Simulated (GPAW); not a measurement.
# Settings that the conductance of a V chain with one S atom in line needs

How do the numerical settings move the conductance of a V chain with one S atom in line?

Program: GPAW 26.7.0. Level of theory: GPAW LCAO, PAW setups; Landauer transmission from Green's functions with principal layers (ASE), zero bias. Results are calculated unless marked as measured.

**1. Set-up**

The cell holds 15 atoms: 14 V and 1 S. Its edges and angles: a = 9.000 Å, b = 9.000 Å, c = 32.629 Å, α = 90.0°, β = 90.0°, γ = 90.0°. Regions: left lead, 7 atoms (7 V); channel, 1 atom (1 S); right lead, 7 atoms (7 V). Vacuum lies along a and b. The structure is stacked along c, and the current runs across the ab planes.

Coordinates:

```cif
data_structure
_symmetry_space_group_name_H-M 'P 1'
_symmetry_Int_Tables_number 1
_cell_length_a 9.0000
_cell_length_b 9.0000
_cell_length_c 32.6290
_cell_angle_alpha 90.000
_cell_angle_beta 90.000
_cell_angle_gamma 90.000
_cell_volume 2642.95
loop_
_atom_site_label
_atom_site_type_symbol
_atom_site_fract_x
_atom_site_fract_y
_atom_site_fract_z
_atom_site_occupancy
V1 V 0.50000 0.50000 0.03371 1
V2 V 0.50000 0.50000 0.10114 1
V3 V 0.50000 0.50000 0.16856 1
V4 V 0.50000 0.50000 0.23599 1
V5 V 0.50000 0.50000 0.30341 1
V6 V 0.50000 0.50000 0.37084 1
V7 V 0.50000 0.50000 0.43826 1
S8 S 0.50000 0.50000 0.50000 1
V9 V 0.50000 0.50000 0.56174 1
V10 V 0.50000 0.50000 0.62916 1
V11 V 0.50000 0.50000 0.69659 1
V12 V 0.50000 0.50000 0.76401 1
V13 V 0.50000 0.50000 0.83144 1
V14 V 0.50000 0.50000 0.89886 1
V15 V 0.50000 0.50000 0.96629 1
```

**2. Base settings**

All settings start at ordinary values; they are then varied in turn, with meshes following the cell where its length changes.

run.py reads:

```python
import json
import numpy as np
from ase import Atoms
from ase.transport.calculators import TransportCalculator
from gpaw import GPAW, FermiDirac
from gpaw.lcao.tools import get_lcao_hamiltonian
from scipy.linalg import eigh

# The junction with lead layers at both ends, along the third cell vector
device = Atoms(
    ['V', 'V', 'V', 'V', 'V', 'V', 'V', 'S', 'V', 'V', 'V', 'V', 'V', 'V', 'V'],
    positions=[
        [4.50000, 4.50000, 1.10000],
        [4.50000, 4.50000, 3.30000],
        [4.50000, 4.50000, 5.50000],
        [4.50000, 4.50000, 7.70000],
        [4.50000, 4.50000, 9.90000],
        [4.50000, 4.50000, 12.10000],
        [4.50000, 4.50000, 14.30000],
        [4.50000, 4.50000, 16.31450],
        [4.50000, 4.50000, 18.32900],
        [4.50000, 4.50000, 20.52900],
        [4.50000, 4.50000, 22.72900],
        [4.50000, 4.50000, 24.92900],
        [4.50000, 4.50000, 27.12900],
        [4.50000, 4.50000, 29.32900],
        [4.50000, 4.50000, 31.52900]],
    cell=[[9.0, 0.0, 0.0], [0.0, 9.0, 0.0], [0.0, 0.0, 32.629]],
    pbc=True,
    magmoms=[2.0, 2.0, 2.0, 2.0, 2.0, 2.0, 2.0, 0.0, 2.0, 2.0, 2.0, 2.0, 2.0, 2.0, 2.0])

# One principal layer of the lead: the first 5 atoms of the device
lead = Atoms(
    ['V', 'V', 'V', 'V', 'V'],
    positions=[
        [4.50000, 4.50000, 1.10000],
        [4.50000, 4.50000, 3.30000],
        [4.50000, 4.50000, 5.50000],
        [4.50000, 4.50000, 7.70000],
        [4.50000, 4.50000, 9.90000]],
    cell=[[9.0, 0.0, 0.0], [0.0, 9.0, 0.0], [0.0, 0.0, 11.0]],
    pbc=True,
    magmoms=[2.0, 2.0, 2.0, 2.0, 2.0])

settings = dict(mode='lcao', basis='dzp', xc='LDA', h=0.2,
                occupations=FermiDirac(0.1), maxiter=250,
                mixer=dict(beta=0.05, nmaxold=8, weight=100.0),
                convergence=dict(density=0.0001))
energies = np.arange(-3, 3 + 1e-9, 0.075)
eta = 0.0001
n1, n2 = 1, 1
# k and -k transmit alike, so half of the mesh across the current serves
mesh = [(i, j) for i in range(n1) for j in range(n2) if (i, j) <= (-i % n1, -j % n2)]
weights = np.array([1 if (i, j) == (-i % n1, -j % n2) else 2 for i, j in mesh]) / (n1 * n2)

# [... helper functions left out ...]
fermi_lead = ground_state(lead, (1, 1, 10), 'lead.txt')
fermi_device = ground_state(device, (1, 1, 3), 'device.txt')
# [... loop over the mesh left out, but for ...]
        # Shift the lead onto the potential of the device's first layer
        shift = ((H[:, 0, 0] - H0[:, 0, 0]) / S0[0, 0]).real.mean()
# [...]
kT = 8.617333e-5 * 200
bias = [0.1, 0.2, 0.5, 1.0, 1.5, 2.0]
# [... integrals and printing left out ...]
```

Run with:

```console
OMP_NUM_THREADS=1 OPENBLAS_NUM_THREADS=1 python run.py
```

What it wrote:

```text
basis functions: device 419, principal layer 145
Fermi level: lead -2.6644 eV, device -2.7212 eV; lead shifted by 0.0104 eV
largest coupling past the next layer 8.15e-06 eV, largest misfit of the first layer 0.246 eV
  E-E_F (eV)   T up        T down      [channel counts left out]
    -3.000    6.6406e-02  1.3654e-05
    -2.925    8.0569e-02  1.3971e-05
    -2.850    9.5624e-02  1.4333e-05
    -2.775    1.1171e-01  1.4784e-05
    -2.700    1.5435e-01  1.5469e-05
    -2.625    1.4524e-01  1.7391e-05
    -2.550    1.6168e-01  1.0296e-02
    -2.475    1.7675e-01  3.3232e-02
    -2.400    1.8977e-01  5.0028e-02
    -2.325    2.0021e-01  6.4105e-02
    -2.250    2.0776e-01  7.6403e-02
    -2.175    2.1237e-01  8.7379e-02
    -2.100    2.1419e-01  9.7352e-02
    -2.025    3.5539e-01  1.0540e-01
    -1.950    5.3560e-01  1.1404e-01
    -1.875    7.5832e-01  1.2117e-01
[...]
2.475    4.1387e-01  6.5642e-01
     2.550    4.1144e-01  6.3784e-01
     2.625    4.0741e-01  6.1272e-01
     2.700    4.0247e-01  5.8111e-01
     2.775    3.9712e-01  5.4435e-01
     2.850    3.9174e-01  5.0501e-01
     2.925    3.8661e-01  4.6635e-01
     3.000    3.8190e-01  4.3193e-01
conductance at 200 K: 1.2537 G0 a cell; thermopower 0.2583 uV/K
current from the zero-bias T(E) at 0.1 V: 9.7119 uA
current from the zero-bias T(E) at 0.2 V: 19.426 uA
current from the zero-bias T(E) at 0.5 V: 48.872 uA
current from the zero-bias T(E) at 1.0 V: 101.81 uA
current from the zero-bias T(E) at 1.5 V: 164.93 uA
current from the zero-bias T(E) at 2.0 V: 227.89 uA
```

Run time: 16 min. Hardware: 1 thread of Intel Xeon Platinum 8259CL at 2.50GHz (Skylake/Cascade Lake), shared host; peak memory 1.6 GiB.

This step gave:

```yaml
conductance: 1.254 G₀
largest_coupling_past_the_next_principal_layer: 8.15e-6 eV
largest_misfit_of_the_first_principal_layer: 0.2464 eV
shift_that_aligns_the_lead: 0.01036 eV
basis_functions_of_the_junction: 419
basis_functions_of_a_principal_layer: 145
transmission_at_the_fermi_level_spin_up: 1.813
transmission_at_the_fermi_level_spin_down: 0.6952
```

Each spin. Transmission, zone mean against energy, zero at the Fermi level:

```csv
energy (eV),"T, spin up","T, spin down"
-3.00,0.0664,1.4e-5
-2.85,0.0956,1.4e-5
-2.70,0.154,1.5e-5
-2.55,0.162,0.0103
-2.33,0.200,0.0641
-2.17,0.212,0.0874
-2.02,0.355,0.105
-1.88,0.758,0.121
-1.73,1.22,0.132
-1.57,1.64,0.139
-1.35,2.14,0.142
-1.20,2.43,0.276
-1.05,2.70,0.405
-0.90,2.81,0.622
-0.82,2.82,0.679
-0.75,2.80,0.750
-0.60,2.56,0.884
-0.38,2.01,0.876
-0.23,1.86,0.769
-0.07,1.81,0.704
0.00,1.81,0.695
0.07,1.79,0.700
0.23,1.71,0.765
0.38,1.56,0.958
0.60,1.38,1.67
0.75,1.26,2.05
0.90,0.988,2.10
1.05,0.525,1.99
1.20,0.514,1.79
1.35,0.504,1.81
1.57,0.487,0.698
1.73,0.474,0.745
1.88,0.454,0.890
2.02,0.414,0.692
2.17,0.366,0.687
2.33,0.410,0.677
2.55,0.411,0.638
2.70,0.402,0.581
2.85,0.392,0.505
3.00,0.382,0.432
```

Not self-consistent under bias; the bias window is split evenly. Table of current through one cell, from the zero-bias transmission by bias:

```csv
bias (V),"current through one cell, from the zero-bias transmission (μA)"
0.100,9.71
0.200,19.4
0.500,48.9
1.000,102
1.500,165
2.000,228
```

Site moment by atom:

| atom | site moment (μB) |
| --- | --- |
| V1 | 1.22 |
| V2 | 1.10 |
| V3 | 1.32 |
| V4 | 0.93 |
| V5 | 1.49 |
| V6 | 0.63 |
| V7 | 1.87 |
| S8 | -0.04 |
| V9 | 1.87 |
| V10 | 0.63 |
| V11 | 1.49 |
| V12 | 0.93 |
| V13 | 1.32 |
| V14 | 1.10 |
| V15 | 1.22 |

Couplings past the next layer reach 8.2e-6 eV, small enough to drop; the matrix elements of the cell's first layer differ from the bulk lead's by up to 0.25 eV. That layer keeps its own values in the calculation, and only beyond it is the lead taken as perfect. The Fermi levels of lead and junction count from different zeros of potential, one for each periodic cell; with both set to zero, the small remaining shift is what aligns them. By hand: G = 1.254 × 77.48 μS = 97.1 μS, a resistance of 10.3 kΩ; at 0.1 V a linear junction would pass 9.71 μA, and the integral over the bias window gives 9.71 μA.

**3. Periods in a principal layer**

A principal layer must be long enough that orbitals couple only to the neighbouring layers.

Changes to run.py since step 2:

```diff
@@ -31,5 +31,5 @@
 
-# One principal layer of the lead: the first 5 atoms of the device
+# One principal layer of the lead: the first 3 atoms of the device
 lead = Atoms(
-    ['V', 'V', 'V', 'V', 'V'],
+    ['V', 'V', 'V'],
     positions=[
@@ -37,8 +37,6 @@
         [4.50000, 4.50000, 3.30000],
-        [4.50000, 4.50000, 5.50000],
-        [4.50000, 4.50000, 7.70000],
-        [4.50000, 4.50000, 9.90000]],
-    cell=[[9.0, 0.0, 0.0], [0.0, 9.0, 0.0], [0.0, 0.0, 11.0]],
+        [4.50000, 4.50000, 5.50000]],
+    cell=[[9.0, 0.0, 0.0], [0.0, 9.0, 0.0], [0.0, 0.0, 6.6]],
     pbc=True,
-    magmoms=[2.0, 2.0, 2.0, 2.0, 2.0])
+    magmoms=[2.0, 2.0, 2.0])
 
@@ -56,3 +54,3 @@
 # [... helper functions left out ...]
-fermi_lead = ground_state(lead, (1, 1, 10), 'lead.txt')
+fermi_lead = ground_state(lead, (1, 1, 17), 'lead.txt')
 fermi_device = ground_state(device, (1, 1, 3), 'device.txt')
```

What it wrote:

```text
basis functions: device 419, principal layer 87
Fermi level: lead -2.6642 eV, device -2.7212 eV; lead shifted by 0.0112 eV
largest coupling past the next layer 1.23e-01 eV, largest misfit of the first layer 0.109 eV
  E-E_F (eV)   T up        T down      channels up  channels down
    -3.000    6.0555e-02  1.4821e-08    1.0000    0.0000
    -2.925    7.9505e-02  1.4179e-08    1.0000    0.0000
    -2.850    9.5542e-02  1.3469e-08    1.0000    0.0000
    -2.775    1.0578e-01  1.2641e-08    1.0000    0.0000
    -2.700    1.1619e-01  1.1535e-08    1.0000    0.0000
    -2.625    1.3325e-01  9.3827e-09    1.0000    0.0000
    -2.550    1.5463e-01  1.2945e-02    1.0000    1.0000
    -2.475    1.7494e-01  3.2010e-02    1.0000    1.0000
    -2.400    1.9128e-01  4.3814e-02    1.0000    1.0000
    -2.325    2.0296e-01  5.2834e-02    1.0000    1.0000
    -2.250    2.1023e-01  6.1431e-02    1.0000    1.0000
    -2.175    2.1365e-01  7.1719e-02    1.0000    1.0000
    -2.100    2.1396e-01  8.5284e-02    1.0000    1.0000
    -2.025    3.5408e-01  1.0040e-01    3.0000    1.0000
    -1.950    5.3172e-01  1.1290e-01    3.0000    1.0000
    -1.875    7.5685e-01  1.2147e-01    3.0000    1.0000
[...]
2.475    4.1351e-01  6.4910e-01    1.0000    2.0000
     2.550    4.0946e-01  6.3352e-01    1.0000    2.0000
     2.625    4.0383e-01  6.1448e-01    1.0000    2.0000
     2.700    3.9722e-01  5.9006e-01    1.0000    2.0000
     2.775    3.9019e-01  5.5827e-01    1.0000    2.0000
     2.850    3.8321e-01  5.1815e-01    1.0000    2.0000
     2.925    3.7669e-01  4.7066e-01    1.0000    2.0000
     3.000    3.7090e-01  3.9529e-01    1.0000    2.0000
conductance at 200 K: 1.2799 G0 a cell; thermopower 5.795 uV/K
current from the zero-bias T(E) at 0.1 V: 10.037 uA
current from the zero-bias T(E) at 0.2 V: 20.345 uA
current from the zero-bias T(E) at 0.5 V: 50.117 uA
current from the zero-bias T(E) at 1.0 V: 103.29 uA
current from the zero-bias T(E) at 1.5 V: 166.6 uA
current from the zero-bias T(E) at 2.0 V: 229.72 uA
```

Run time: 14 min. Hardware: 1 thread; peak memory 1.5 GiB.

Numbers from this step:

| Property | Result |
| --- | --- |
| conductance | 1.280 G₀ |
| thermopower | 5.795 μV/K |
| largest coupling past the next principal layer | 0.1231 eV |
| largest misfit of the first principal layer | 0.1089 eV |
| shift that aligns the lead | 0.01119 eV |
| basis functions of a principal layer | 87 |
| transmission at the Fermi level, spin up | 1.794 |
| lead channels, spin up | 6 |
| transmission at the Fermi level, spin down | 0.6855 |
| lead channels, spin down | 4 |

Each spin. The transmission, zone mean by energy, zero at the Fermi level:

```
energy (eV)  T, spin up  T, spin down
    -3.0000      0.0606        1.5e-8
    -2.7750       0.106        1.3e-8
    -2.4750       0.175        0.0320
    -2.2500       0.210        0.0614
    -2.0250       0.354         0.100
    -1.7250        1.16         0.132
    -1.5000        1.84         0.138
    -1.2750        2.25         0.139
    -0.9750        2.79         0.564
    -0.9000        2.83         0.634
    -0.7500        2.81         0.793
    -0.5250        2.36         0.801
    -0.2250        1.83         0.759
    -0.0750        1.79          1.22
     0.0000        1.79         0.685
     0.2250        1.72         0.773
     0.5250        1.45          1.41
     0.7500        1.28          2.06
     0.8250        1.18          2.11
     0.9750       0.531          2.05
     1.2750       0.443          1.66
     1.5000       0.494         0.640
     1.7250       0.475         0.747
     2.0250       0.405         0.696
     2.2500       0.506         0.687
     2.4750       0.414         0.649
     2.7750       0.390         0.558
     3.0000       0.371         0.395
```

Crossings of the lead's bands, unfolded to its shortest repeat. Open channels, zone mean against energy, zero at the Fermi level:

```csv
energy (eV),"channels, spin up","channels, spin down"
-3.0000,1,0
-2.7750,1,0
-2.4750,1,1
-2.2500,1,1
-2.0250,3,1
-1.7250,4,1
-1.5000,4,1
-1.2750,4,1
-0.9750,4,4
-0.7500,4,4
-0.5250,6,4
-0.2250,6,4
0.0000,6,4
0.2250,6,4
0.5250,6,4
0.7500,4,6
0.9750,4,6
1.2750,2,6
1.5000,2,4
1.7250,2,4
2.0250,2,2
2.2500,1,2
2.4750,1,2
2.7750,1,2
3.0000,1,2
```

Not self-consistent under bias; the bias window is split evenly. Current through one cell, from the zero-bias transmission against bias:

```csv
bias (V),"current through one cell, from the zero-bias transmission (μA)"
0.100,10.0
0.200,20.3
0.500,50.1
1.000,103
1.500,167
2.000,230
```

The conductance, 1.28 G₀, lies 2.1 % above that of the base run. Couplings past the next layer reach 0.12 eV, too large to drop without error; the matrix elements of the cell's first layer differ from the bulk lead's by up to 0.11 eV. That layer keeps its own values in the calculation, and only beyond it is the lead taken as perfect.

**4. Periods in a principal layer**

Changes to run.py since step 3:

```diff
@@ -31,5 +31,5 @@
 
-# One principal layer of the lead: the first 3 atoms of the device
+# One principal layer of the lead: the first 4 atoms of the device
 lead = Atoms(
-    ['V', 'V', 'V'],
+    ['V', 'V', 'V', 'V'],
     positions=[
@@ -37,6 +37,7 @@
         [4.50000, 4.50000, 3.30000],
-        [4.50000, 4.50000, 5.50000]],
-    cell=[[9.0, 0.0, 0.0], [0.0, 9.0, 0.0], [0.0, 0.0, 6.6]],
+        [4.50000, 4.50000, 5.50000],
+        [4.50000, 4.50000, 7.70000]],
+    cell=[[9.0, 0.0, 0.0], [0.0, 9.0, 0.0], [0.0, 0.0, 8.8]],
     pbc=True,
-    magmoms=[2.0, 2.0, 2.0])
+    magmoms=[2.0, 2.0, 2.0, 2.0])
 
@@ -54,3 +55,3 @@
 # [... helper functions left out ...]
-fermi_lead = ground_state(lead, (1, 1, 17), 'lead.txt')
+fermi_lead = ground_state(lead, (1, 1, 13), 'lead.txt')
 fermi_device = ground_state(device, (1, 1, 3), 'device.txt')
```

What it wrote:

```text
basis functions: device 419, principal layer 116
Fermi level: lead -2.6634 eV, device -2.7212 eV; lead shifted by 0.0107 eV
largest coupling past the next layer 4.12e-04 eV, largest misfit of the first layer 0.210 eV
  E-E_F (eV)   T up        T down      [channel counts left out]
    -3.000    6.6429e-02  2.0586e-05
    -2.925    8.0640e-02  2.1258e-05
    -2.850    9.5690e-02  2.1991e-05
    -2.775    1.1171e-01  2.2824e-05
    -2.700    1.2843e-01  2.3883e-05
    -2.625    1.4533e-01  2.6073e-05
    -2.550    1.6167e-01  1.3023e-02
    -2.475    1.7671e-01  3.3934e-02
    -2.400    1.9004e-01  5.0179e-02
    -2.325    2.0012e-01  6.3949e-02
    -2.250    2.0772e-01  7.6023e-02
    -2.175    2.1238e-01  8.6811e-02
    -2.100    2.1423e-01  9.6557e-02
    -2.025    3.5540e-01  1.0538e-01
    -1.950    5.3538e-01  1.1329e-01
    -1.875    7.5842e-01  1.2026e-01
[...]
2.475    4.1371e-01  8.5311e-01
     2.550    4.1128e-01  8.5546e-01
     2.625    4.0726e-01  8.5299e-01
     2.700    4.0232e-01  8.4610e-01
     2.775    3.9698e-01  8.3635e-01
     2.850    3.9161e-01  8.2554e-01
     2.925    3.8648e-01  8.1569e-01
     3.000    3.8177e-01  8.0762e-01
conductance at 200 K: 1.2483 G0 a cell; thermopower 0.2576 uV/K
current from the zero-bias T(E) at 0.1 V: 9.6749 uA
current from the zero-bias T(E) at 0.2 V: 19.366 uA
current from the zero-bias T(E) at 0.5 V: 48.74 uA
current from the zero-bias T(E) at 1.0 V: 101.63 uA
current from the zero-bias T(E) at 1.5 V: 164.8 uA
current from the zero-bias T(E) at 2.0 V: 227.79 uA
```

Run time: 14 min. Hardware: 1 thread; peak memory 1.5 GiB.

Numbers from this step:

* conductance: 1.248 G₀
* largest coupling past the next principal layer: 4.12e-4 eV
* largest misfit of the first principal layer: 0.2104 eV
* shift that aligns the lead: 0.01068 eV
* basis functions of a principal layer: 116
* transmission at the Fermi level, spin up: 1.805
* transmission at the Fermi level, spin down: 0.6902

Each spin. The transmission, zone mean by energy, zero at the Fermi level:

| energy (eV) | T, spin up | T, spin down |
| --- | --- | --- |
| -3.0000 | 0.0664 | 2.1e-5 |
| -2.7750 | 0.112 | 2.3e-5 |
| -2.4750 | 0.177 | 0.0339 |
| -2.2500 | 0.208 | 0.0760 |
| -2.0250 | 0.355 | 0.105 |
| -1.7250 | 1.19 | 0.131 |
| -1.5000 | 1.85 | 0.140 |
| -1.2750 | 2.28 | 0.140 |
| -0.9750 | 2.78 | 0.575 |
| -0.8250 | 2.82 | 0.677 |
| -0.7500 | 2.80 | 0.749 |
| -0.5250 | 2.36 | 0.912 |
| -0.2250 | 1.85 | 0.766 |
| 0.0000 | 1.81 | 0.690 |
| 0.2250 | 1.71 | 0.758 |
| 0.5250 | 1.43 | 1.40 |
| 0.7500 | 1.26 | 2.06 |
| 0.8250 | 1.17 | 2.12 |
| 0.9750 | 0.532 | 2.07 |
| 1.2750 | 0.511 | 1.68 |
| 1.5000 | 0.493 | 0.729 |
| 1.7250 | 0.474 | 0.807 |
| 2.0250 | 0.414 | 0.790 |
| 2.2500 | 0.397 | 0.825 |
| 2.4750 | 0.414 | 0.853 |
| 2.7750 | 0.397 | 0.836 |
| 3.0000 | 0.382 | 0.808 |

Not self-consistent under bias; the bias window is split evenly. Table of current through one cell, from the zero-bias transmission by bias:

| bias (V) | current through one cell, from the zero-bias transmission (μA) |
| --- | --- |
| 0.100 | 9.67 |
| 0.200 | 19.4 |
| 0.500 | 48.7 |
| 1.000 | 102 |
| 1.500 | 165 |
| 2.000 | 228 |

The conductance, 1.25 G₀, lies 0.4 % below that of the base run. Couplings past the next layer reach 4.1e-4 eV, small enough to drop; the matrix elements of the cell's first layer differ from the bulk lead's by up to 0.21 eV. That layer keeps its own values in the calculation, and only beyond it is the lead taken as perfect.

(Part 1 of 4 ends here.)

[Logs are printed without paths, hosts, clocks, repeated set-up lines and the standing remarks that a program may print on its own settings, such as how far it seeks lower states.]

[Hosts, paths, dates, database ids (printed as entryN), source tags and the programs' standing remarks are cut or masked in the printed files.]
